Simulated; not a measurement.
# Stack of 1T-ZnBr2 under alpha-Ga2S3 ferroelectric layer, shifted by a third of the diagonal in a perpendicular field

Aim: how the stack of 1T-ZnBr2 under alpha-Ga2S3 ferroelectric layer, shifted by a third of the diagonal screens a field along its normal, and what the field does to its bands. A positive field points along +c.

Program: an electronic-structure code. Level of theory: plane-wave DFT, PBE-D3(BJ), built-in PAW. Results are calculated unless marked as measured.

Most raw output is cut from this account.

## Step 1: The starting structure

The cell holds 8 atoms: 2 Br, 1 Zn, 3 S and 2 Ga. Cell: a = 3.482 Å, b = 3.482 Å, c = 55.231 Å, α = 90.0°, β = 90.0°, γ = 120.0°. Regions: layer 1: 1T-ZnBr2, 3 atoms (2 Br and 1 Zn); layer 2: alpha-Ga2S3 ferroelectric layer, 5 atoms (3 S and 2 Ga). Vacuum lies along c.

## Step 2: Relaxing the slab

The starting cell is a guess, so the in-plane lattice and the atoms are relaxed first, with the slab cut off from its images along the normal.

input.yaml reads:

```yaml
crystal:
  lattice:
    - [3.482297, 0.0, 0.0]
    - [-1.7411485, 3.0157576655, 0.0]
    - [0.0, 0.0, 55.230918257]
  atoms:
    - { symbol: Br, position: [0.6666666667, 0.3333333333, 0.3901800057] }
    - { symbol: Zn, position: [0.0, 0.0, 0.4157692306] }
    - { symbol: Br, position: [0.3333333333, 0.6666666667, 0.4413584554] }
    - { symbol: S, position: [0.3333333333, 0.6666666667, 0.4974864376] }
    - { symbol: Ga, position: [0.6666666667, 0.3333333333, 0.5179008116] }
    - { symbol: S, position: [0.6666666667, 0.3333333333, 0.5590009792] }
    - { symbol: Ga, position: [0.0, 0.0, 0.5871877434] }
    - { symbol: S, position: [0.3333333333, 0.6666666667, 0.6098199943] }
  periodic: [true, true, false]
kpoints:
  mp_grid: { grid: [12, 12, 1] }
hamiltonian:
  xc: pbe
  dispersion: d3bj
scf:
  occupations: { method: fermi_dirac, width: 0.05 }
  convergence: { dr2_threshold: 1.0e-09 }
relax:
  f_tol: 0.004
  max_steps: 90
  cell: {}
output:
  write_potential: true
  write_density: true
  volumetric_format: npy
```

Run with:

```bash
$ dft run input.yaml --threads 4 --pin off --max-ram 8192MiB --backend cpu --events-out ev --progress --plain --runs-dir out
```

The job ended after 3.1 min (4 threads of Arm Neoverse V1, shared host; peak memory 1.2 GiB).

Step by step:

```tsv
step	energy less that of the first step (eV)	largest force component (eV/Å)	volume (Å³)
1	0.0000	1.7066	580.02
2	-0.6406	0.4488	611.14
3	-0.7550	0.2013	625.67
4	-0.6955	1.0194	643.05
5	-0.7739	0.0793	636.49
6	-0.7755	0.0713	634.92
7	-0.7758	0.0098	635.16
8	-0.7758	0.0137	635.41
9	-0.7759	0.0009	635.39
10*	-0.7800	0.0016	635.39
```

Relaxation steps marked * repeat the geometry before them on a plane-wave basis chosen anew for their cell, so energy and pressure can jump there. Relaxation step 4 was tried and not accepted.

Forces are held to the 6 operations that the run works with; a distortion that breaks them can't arise in this run.

```tsv
cell as run	before	after	change
a (Å)	3.482	3.645	+4.7 %
b (Å)	3.482	3.645	+4.7 %
```

The atoms that moved most (Å, along periodic axes as changes of fractional coordinates times the final cell, across vacuum about the mean position):

```tsv
atom	dx	dy	dz	length
Br1	0.000	0.000	-0.503	0.503
Zn2	0.000	0.000	-0.387	0.387
S4	0.000	0.000	0.379	0.379
Ga5	0.000	0.000	0.290	0.290
Br3	0.000	0.000	-0.274	0.274
S6	0.000	0.000	0.224	0.224
Ga7	0.000	0.000	0.194	0.194
S8	0.000	0.000	0.076	0.076
```

The relaxed structure:

```cif
data_structure
_symmetry_space_group_name_H-M 'P 1'
_symmetry_Int_Tables_number 1
_cell_length_a 3.6447
_cell_length_b 3.6447
_cell_length_c 55.2309
_cell_angle_alpha 90.000
_cell_angle_beta 90.000
_cell_angle_gamma 120.000
_cell_volume 635.39
loop_
_atom_site_label
_atom_site_type_symbol
_atom_site_fract_x
_atom_site_fract_y
_atom_site_fract_z
_atom_site_occupancy
Br1 Br 0.66667 0.33333 0.38107 1
Zn2 Zn 0.00000 0.00000 0.40875 1
Br3 Br 0.33333 0.66667 0.43641 1
S4 S 0.33333 0.66667 0.50434 1
Ga5 Ga 0.66667 0.33333 0.52315 1
S6 S 0.66667 0.33333 0.56306 1
Ga7 Ga 0.00000 0.00000 0.59071 1
S8 S 0.33333 0.66667 0.61120 1
```

The lattice constant a goes from 3.482 to 3.645 Å.

## Step 3: Single point, field 0, start network

A sawtooth potential applies the field, turning back in the middle of the vacuum. With the dipole correction the typed value is the field outside the slab. The induced dipole is small, so the SCF threshold is tight.

The cell differs from the one that the last finished run ended in (c 55.231 → 30.710 Å).

input.yaml reads:

```yaml
crystal:
  lattice:
    - [3.6447147922, 0.0, 0.0]
    - [-1.8223573961, 3.1564155996, 0.0]
    - [0.0, 0.0, 30.7103625036]
  atoms:
    - { symbol: Br, position: [0.6666666667, 0.3333333333, 0.2930606892] }
    - { symbol: Zn, position: [0.0, 0.0, 0.3428429411] }
    - { symbol: Br, position: [0.3333333333, 0.6666666667, 0.3925750796] }
    - { symbol: S, position: [0.3333333333, 0.6666666667, 0.5147563504] }
    - { symbol: Ga, position: [0.6666666667, 0.3333333333, 0.548587072] }
    - { symbol: S, position: [0.6666666667, 0.3333333333, 0.6203628439] }
    - { symbol: Ga, position: [0.0, 0.0, 0.6700746123] }
    - { symbol: S, position: [0.3333333333, 0.6666666667, 0.7069393108] }
kpoints:
  mp_grid: { grid: [18, 18, 1] }
  band_path:
    path: [[0, 0, 0], [0.5, 0, 0], [0.33333333, 0.33333333, 0], [0, 0, 0]]
    npoints: 16
hamiltonian:
  xc: pbe
  dispersion: d3bj
scf:
  occupations: { method: fermi_dirac, width: 0.02585 }
  convergence: { dr2_threshold: 1.0e-10 }
efield:
  axis: 3
  dipole_correction: true
  ramp_position: 0.97
  ramp_width: 0.06
  amplitude: 0
output:
  dos: { projected: true, e_range: [-6, 5] }
  write_potential: true
  write_density: true
  volumetric_format: npy
  elf: true
```

It took 38 s on 4 threads; peak memory 1.1 GiB.

Numbers from this step:

```
gap on the k-mesh                  : 1.651 eV
dipole along the normal            : -0.09027 e·Å
gap along the path                 : 1.651 eV
smallest direct gap along the path : 1.873 eV
step between the vacuum levels     : 1.420 eV
ionisation energy, upper face      : 6.867 eV
electron affinity, upper face      : 5.217 eV
ionisation energy, lower face      : 5.448 eV
gap, the smaller of path and mesh  : 1.651 eV
```

Running mean over a fixed 2.7 Å (it still follows the layers) of the planar mean; the ramp of the sawtooth is left out. Electron's electrostatic potential energy less the Fermi level against z:

z (Å), electron's electrostatic potential energy less the Fermi level (eV) and a bar from the least value:
```
        4       4.59 ###########################
        5       4.59 ###########################
        6       4.56 ###########################
        7       3.86 #########################
        8      -1.02 ##############
        9      -4.73 #####
       10      -6.86 
       11      -6.80 
       12      -4.99 ####
       13      -1.39 #############
       14       2.49 ######################
       15      -1.12 #############
       16      -4.94 ####
       17      -4.43 ######
       18      -2.65 ##########
       19      -2.34 ###########
       20      -4.58 #####
       21      -4.66 #####
       22      -1.66 ############
       23       2.85 #######################
       24       5.75 #############################
       25       6.00 ##############################
       26       6.01 ##############################
       27       6.01 ##############################
```

The density of states has structure finer than the step of the table below, so its rows give means over 0.25 eV, whole bins alone (the curve runs from -6 to 2.79 eV). Peaks (eV: height): -4.870: 9.95, -4.210: 11.2, -4.150: 13.5, -3.050: 15.2, -2.750: 11.8, -1.620: 17.1, 1.770: 10.1.

Density of states against energy, zero at the Fermi level of the run, which the smearing sets inside the gap; means over each step:

energy (eV), density of states (states/eV a cell) and a bar:
```
    -5.75        1.7 ######
    -5.50        2.4 ########
    -5.25        2.6 #########
    -5.00        4.0 ##############
    -4.75        6.1 #####################
    -4.50        5.3 ##################
    -4.25        7.9 ###########################
    -4.00        5.8 ####################
    -3.75        4.7 ################
    -3.50        6.2 #####################
    -3.25        6.9 ########################
    -3.00        8.0 ############################
    -2.75        8.8 ##############################
    -2.50        6.6 ######################
    -2.25        3.9 #############
    -2.00        2.4 ########
    -1.75        3.7 #############
    -1.50        2.9 ##########
    -1.25        5.4 ###################
    -1.00        3.1 ###########
    -0.75        0.1 
    -0.50        0.0 
    -0.25        0.0 
     0.00        0.0 
     0.25        0.0 
     0.50        0.0 
     0.75        0.0 
     1.00        0.5 ##
     1.25        1.7 ######
     1.50        3.0 ##########
     1.75        5.5 ###################
     2.00        5.4 ##################
     2.25        3.8 #############
     2.50        3.6 ############
```

Projected DOS per atom over height of the atomic layer and energy from the Fermi level. Layers: Br Zn Br S Ga S Ga S from below.

Ten even steps from '_' (0.00 states/eV) to '@' (2.34 states/eV), each cell a mean:
```
______..::..::..
..==....::......
..==..::==..--::
__::__..::__....
________________
________________
________________
________________
________________
__________**__++
__________++__##
______..__==__@@
::__::..__--__--
@@__@@--__--..--
@@__%%==__--..--
**__++**..::..::
++__==++....__..
**__**++..--..::
--__==++::--....
::__::--::==....
--__--..________
..__..__________
```
Columns: height of the atomic layer (Å) from 9 to 21.7 (not evenly spaced); rows upwards: energy from the Fermi level (eV) from -5.96 to 2.77.

Electronic bands along the path, in eV, zero at the Fermi level of the run, which the smearing sets inside the gap:

```tsv
point	band 32	band 33	band 34	band 35	band 36	band 37	band 38	band 39
Γ	-1.18	-1.18	-1.08	-1.08	0.79	1.63	2.10	3.48
halfway	-2.31	-2.29	-1.61	-0.90	1.65	2.20	2.31	3.32
M	-2.75	-2.48	-1.59	-1.09	1.01	1.18	1.39	2.58
halfway	-2.98	-2.77	-2.10	-1.22	1.64	1.74	2.16	3.30
K	-3.04	-2.87	-2.67	-1.15	1.75	1.99	2.50	3.96
halfway	-2.67	-1.91	-1.68	-1.34	2.11	2.39	2.70	3.62
Γ	-1.18	-1.18	-1.08	-1.08	0.79	1.63	2.10	3.48
```

Electrostatic potential energy in the ca plane at fractional y = 0.333, with atoms of Br and Ga and S within 0.2 Å of it. With pseudopotentials it is smooth inside the atoms' cores, unlike the true potential.

Values in eV, 6 rows by 16 columns, each cell a mean:
```
-13 -11   2   3   4   5   4   1 -13  -6  -9  -9   1   3   5   6
-34 -29   2   4   5   5   4  -2 -23 -17 -27 -27   2   4   5   6
-31 -26   2   4   4   5   4  -1 -22 -15 -24 -24   2   4   5   6
 -5  -4   1   2   3   5   4   1  -7  -3  -2  -3   1   2   5   6
  4   2  -2  -2   0   5   4  -1   0   3   4   2  -3  -2   3   6
  3   1  -2  -1   1   5   4   0  -1   2   4   2  -2  -1   4   6
```
Columns run along c (16.0 Å, from fractional 0.27 to 0.79 of the cell; values clipped at the 3rd and 97th percentile), rows up along a (3.6 Å). Atoms in or near the plane, at fractional coordinates: Br at (0.29, 0.67), Ga at (0.55, 0.67), S at (0.62, 0.67).

ELF in the ca plane at fractional y = 0.333, with atoms of Br and Ga and S within 0.2 Å of it. It is the smooth field of the valence electrons, not physical close to the nuclei.

Values, 6 rows by 16 columns, each cell a mean:
```
0.82 0.75 0.19 0.26 0.30 0.05 0.09 0.33 0.25 0.31 0.75 0.77 0.20 0.28 0.19 0.03
0.48 0.54 0.29 0.03 0.03 0.01 0.01 0.14 0.10 0.30 0.58 0.57 0.21 0.03 0.02 0.00
0.60 0.64 0.26 0.07 0.07 0.01 0.03 0.17 0.13 0.31 0.66 0.68 0.20 0.07 0.04 0.01
0.77 0.66 0.16 0.40 0.46 0.09 0.16 0.46 0.34 0.27 0.67 0.67 0.23 0.44 0.33 0.07
0.18 0.18 0.15 0.64 0.75 0.20 0.34 0.70 0.53 0.10 0.16 0.21 0.31 0.74 0.64 0.20
0.36 0.30 0.15 0.60 0.71 0.17 0.30 0.67 0.50 0.14 0.30 0.32 0.29 0.69 0.58 0.17
```
Columns run along c (16.0 Å, from fractional 0.27 to 0.79 of the cell), rows up along a (3.6 Å). Atoms in or near the plane, at fractional coordinates: Br at (0.29, 0.67), Ga at (0.55, 0.67), S at (0.62, 0.67).

Valence density in the ca plane at fractional y = 0.333, with atoms of Br and Ga and S within 0.2 Å of it. It is the smooth field of the valence electrons, not physical close to the nuclei.

Values in e/Å³, 6 rows by 16 columns, each cell a mean:
```
 0  0  0  1  0  0  0  0  0  0  0  1  0  1  0  0
 0  0  1  1  0  0  0  0  0  0  3 13  1  1  0  0
 0  0  1  1  0  0  0  0  0  0  2  7  1  1  0  0
 0  0  0  1  0  0  0  0  0  0  0  0  0  1  0  0
 0  0  0  0  0  0  0  0  0  0  0  0  0  0  0  0
 0  0  0  0  0  0  0  0  0  0  0  0  0  0  0  0
```
Columns run along c (16.0 Å, from fractional 0.19 to 0.71 of the cell), rows up along a (3.6 Å). Atoms in or near the plane, at fractional coordinates: Br at (0.29, 0.67), Ga at (0.55, 0.67), S at (0.62, 0.67).

The gap is 1.65 eV, with the valence edge 6.87 eV and the conduction edge 5.22 eV under the upper vacuum level.

## Step 4: Single point, field 0.1 V/Å

input.yaml, as its differences from that of step 3:

```diff
@@ -28,7 +28,6 @@
   dipole_correction: true
-  ramp_position: 0.97
-  ramp_width: 0.06
-  amplitude: 0
+  ramp_position: 0.9593
+  ramp_width: 0.0765
+  amplitude: 0.1
 output:
-  dos: { projected: true, e_range: [-6, 5] }
   write_potential: true
@@ -36,2 +35 @@
   volumetric_format: npy
-  elf: true
```

Run time: 40 s. Hardware: 4 threads; peak memory 1 GiB.

The dipole is -0.0128 e·Å, 0.0775 e·Å from its value without field, and the gap 1.608 eV.

## Step 5: Single point, field -0.1 V/Å

input.yaml, as its differences from that of step 4:

```diff
@@ -30,3 +30,3 @@
   ramp_width: 0.0765
-  amplitude: 0.1
+  amplitude: -0.1
 output:
```

It took 40 s on 4 threads; peak memory 1 GiB; 2.6 min of CPU time.

The dipole is -0.168 e·Å, -0.0775 e·Å from its value without field, and the gap 1.689 eV.

## Step 6: Response, atoms held

This step: plane-wave DFT, PBE-D3(BJ), built-in PAW; response to a field along the normal, atoms held.

The dipoles give the slope, and the difference of two potentials shows where the field is screened.

This step gave:

| Property | Result |
| --- | --- |
| equivalent conductor thickness p/(ε₀AE) | 12.19 Å |
| distance between the outer atoms | 12.71 Å |

The dipole of the cell by applied field:

```tsv
applied field (V/Å)	dipole of the cell (e·Å)
-0.1000	-0.168
0.0000	-0.0903
0.1000	-0.0128
```

Local field over the applied field, running mean. From the potentials at -0.1 and 0.1 V/Å; running mean over 2.8 Å. Local field over applied field against z:

```tsv
z (Å)	local field over applied field
4.5	0.999
5.0	0.997
5.5	0.990
6.0	0.969
6.5	0.915
7.0	0.809
7.5	0.662
8.0	0.502
8.5	0.350
9.0	0.238
9.5	0.173
10.0	0.146
10.5	0.136
11.0	0.143
11.5	0.165
12.0	0.220
12.5	0.316
13.0	0.434
13.5	0.525
14.0	0.552
14.5	0.510
15.0	0.404
15.5	0.279
16.0	0.185
16.5	0.133
17.0	0.113
17.5	0.108
18.0	0.0995
18.5	0.0887
19.0	0.0794
19.5	0.0707
20.0	0.0636
20.5	0.0735
21.0	0.112
21.5	0.178
22.0	0.287
22.5	0.437
23.0	0.601
23.5	0.756
24.0	0.880
24.5	0.952
25.0	0.983
25.5	0.995
26.0	0.998
26.5	1.000
```

The induced electron density oscillates, so the rows of the table below give means over windows of 1 Å about each position, cut where the curve ends. Its maxima inside the range that stand out by 2 % of the span (Å: e/Å³ per V/Å): 8.1: 0.00367, 11.1: 0.00156, 14.9: 0.00346, 17.8: 0.00116, 18.9: 9.9e-4, 20.6: 0.00109. Its minima: 10.0: -0.00158, 12.9: -0.00357, 16.9: -0.00166, 18.5: 2.1e-4, 19.8: -0.00175, 22.6: -0.00361.

Electrons, planar mean, per unit field. Induced electron density against z; means over each step:

```tsv
z (Å)	induced electron density (e/Å³ per V/Å)
5	1.2e-5
6	1.4e-4
7	0.00109
8	0.00311
9	8.3e-4
10	-9.7e-4
11	9.6e-4
12	-6.4e-4
13	-0.00291
14	2.7e-4
15	0.00282
16	6.0e-4
17	-9.1e-4
18	7.7e-4
19	3.2e-4
20	-6.5e-4
21	3.6e-4
22	-0.00176
23	-0.00274
24	-6.1e-4
25	-7.2e-5
26	-6.4e-6
```

The smaller of the gaps on the path and on the k-mesh, counted as 0 under 0.03 eV. Table of gap by applied field:

```tsv
applied field (V/Å)	gap (eV)
-0.1000	1.69
0.0000	1.65
0.1000	1.61
```

By hand: between -0.1 and 0.1 V/Å the dipole changes by 0.1550 e·Å, a slope of 0.7748 e·Å²/V. A perfect conductor of thickness t has p = ε₀AEt, so t = 180.95 × 0.7748 / 11.504 = 12.19 Å (e/ε₀ = 180.95 V·Å, A in Å²).

The induced dipole is that of a conductor 12.19 Å thick.

## Step 7: Summary of results

```yaml
gap_without_field: 1.65 eV
ionisation_energy_upper_face: 6.87 eV
electron_affinity_upper_face: 5.22 eV
step_between_the_vacuum_levels: 1.42 eV
equivalent_conductor_thickness_atoms_held: 12.2 Å
```

What this shows: The induced dipole equals that of a perfect conductor 12.19 Å thick, while the outer atoms lie 12.71 Å apart; an out-of-plane ε follows only once a thickness t is chosen, by 1 − 1/ε = 12.19 Å / t. The two faces differ: the vacuum level above lies 1.42 eV higher than the one below. The gap goes from 1.65 eV to 1.69 eV at -0.1 V/Å. Semilocal functionals give gaps that are too small, and excitons are not included. Spin-orbit coupling is left out.

[Logs are printed without paths, hosts, clocks, repeated set-up lines and the standing remarks that a program may print on its own settings, such as how far it seeks lower states.]

[Hosts, paths, dates, database ids (printed as entryN), source tags and the programs' standing remarks are cut or masked in the printed files.]

[Maps of the electrostatic potential energy from the program leave out the sawtooth potential of an applied field or a dipole correction, so their vacuum need not be flat; planar profiles and work functions include it.]
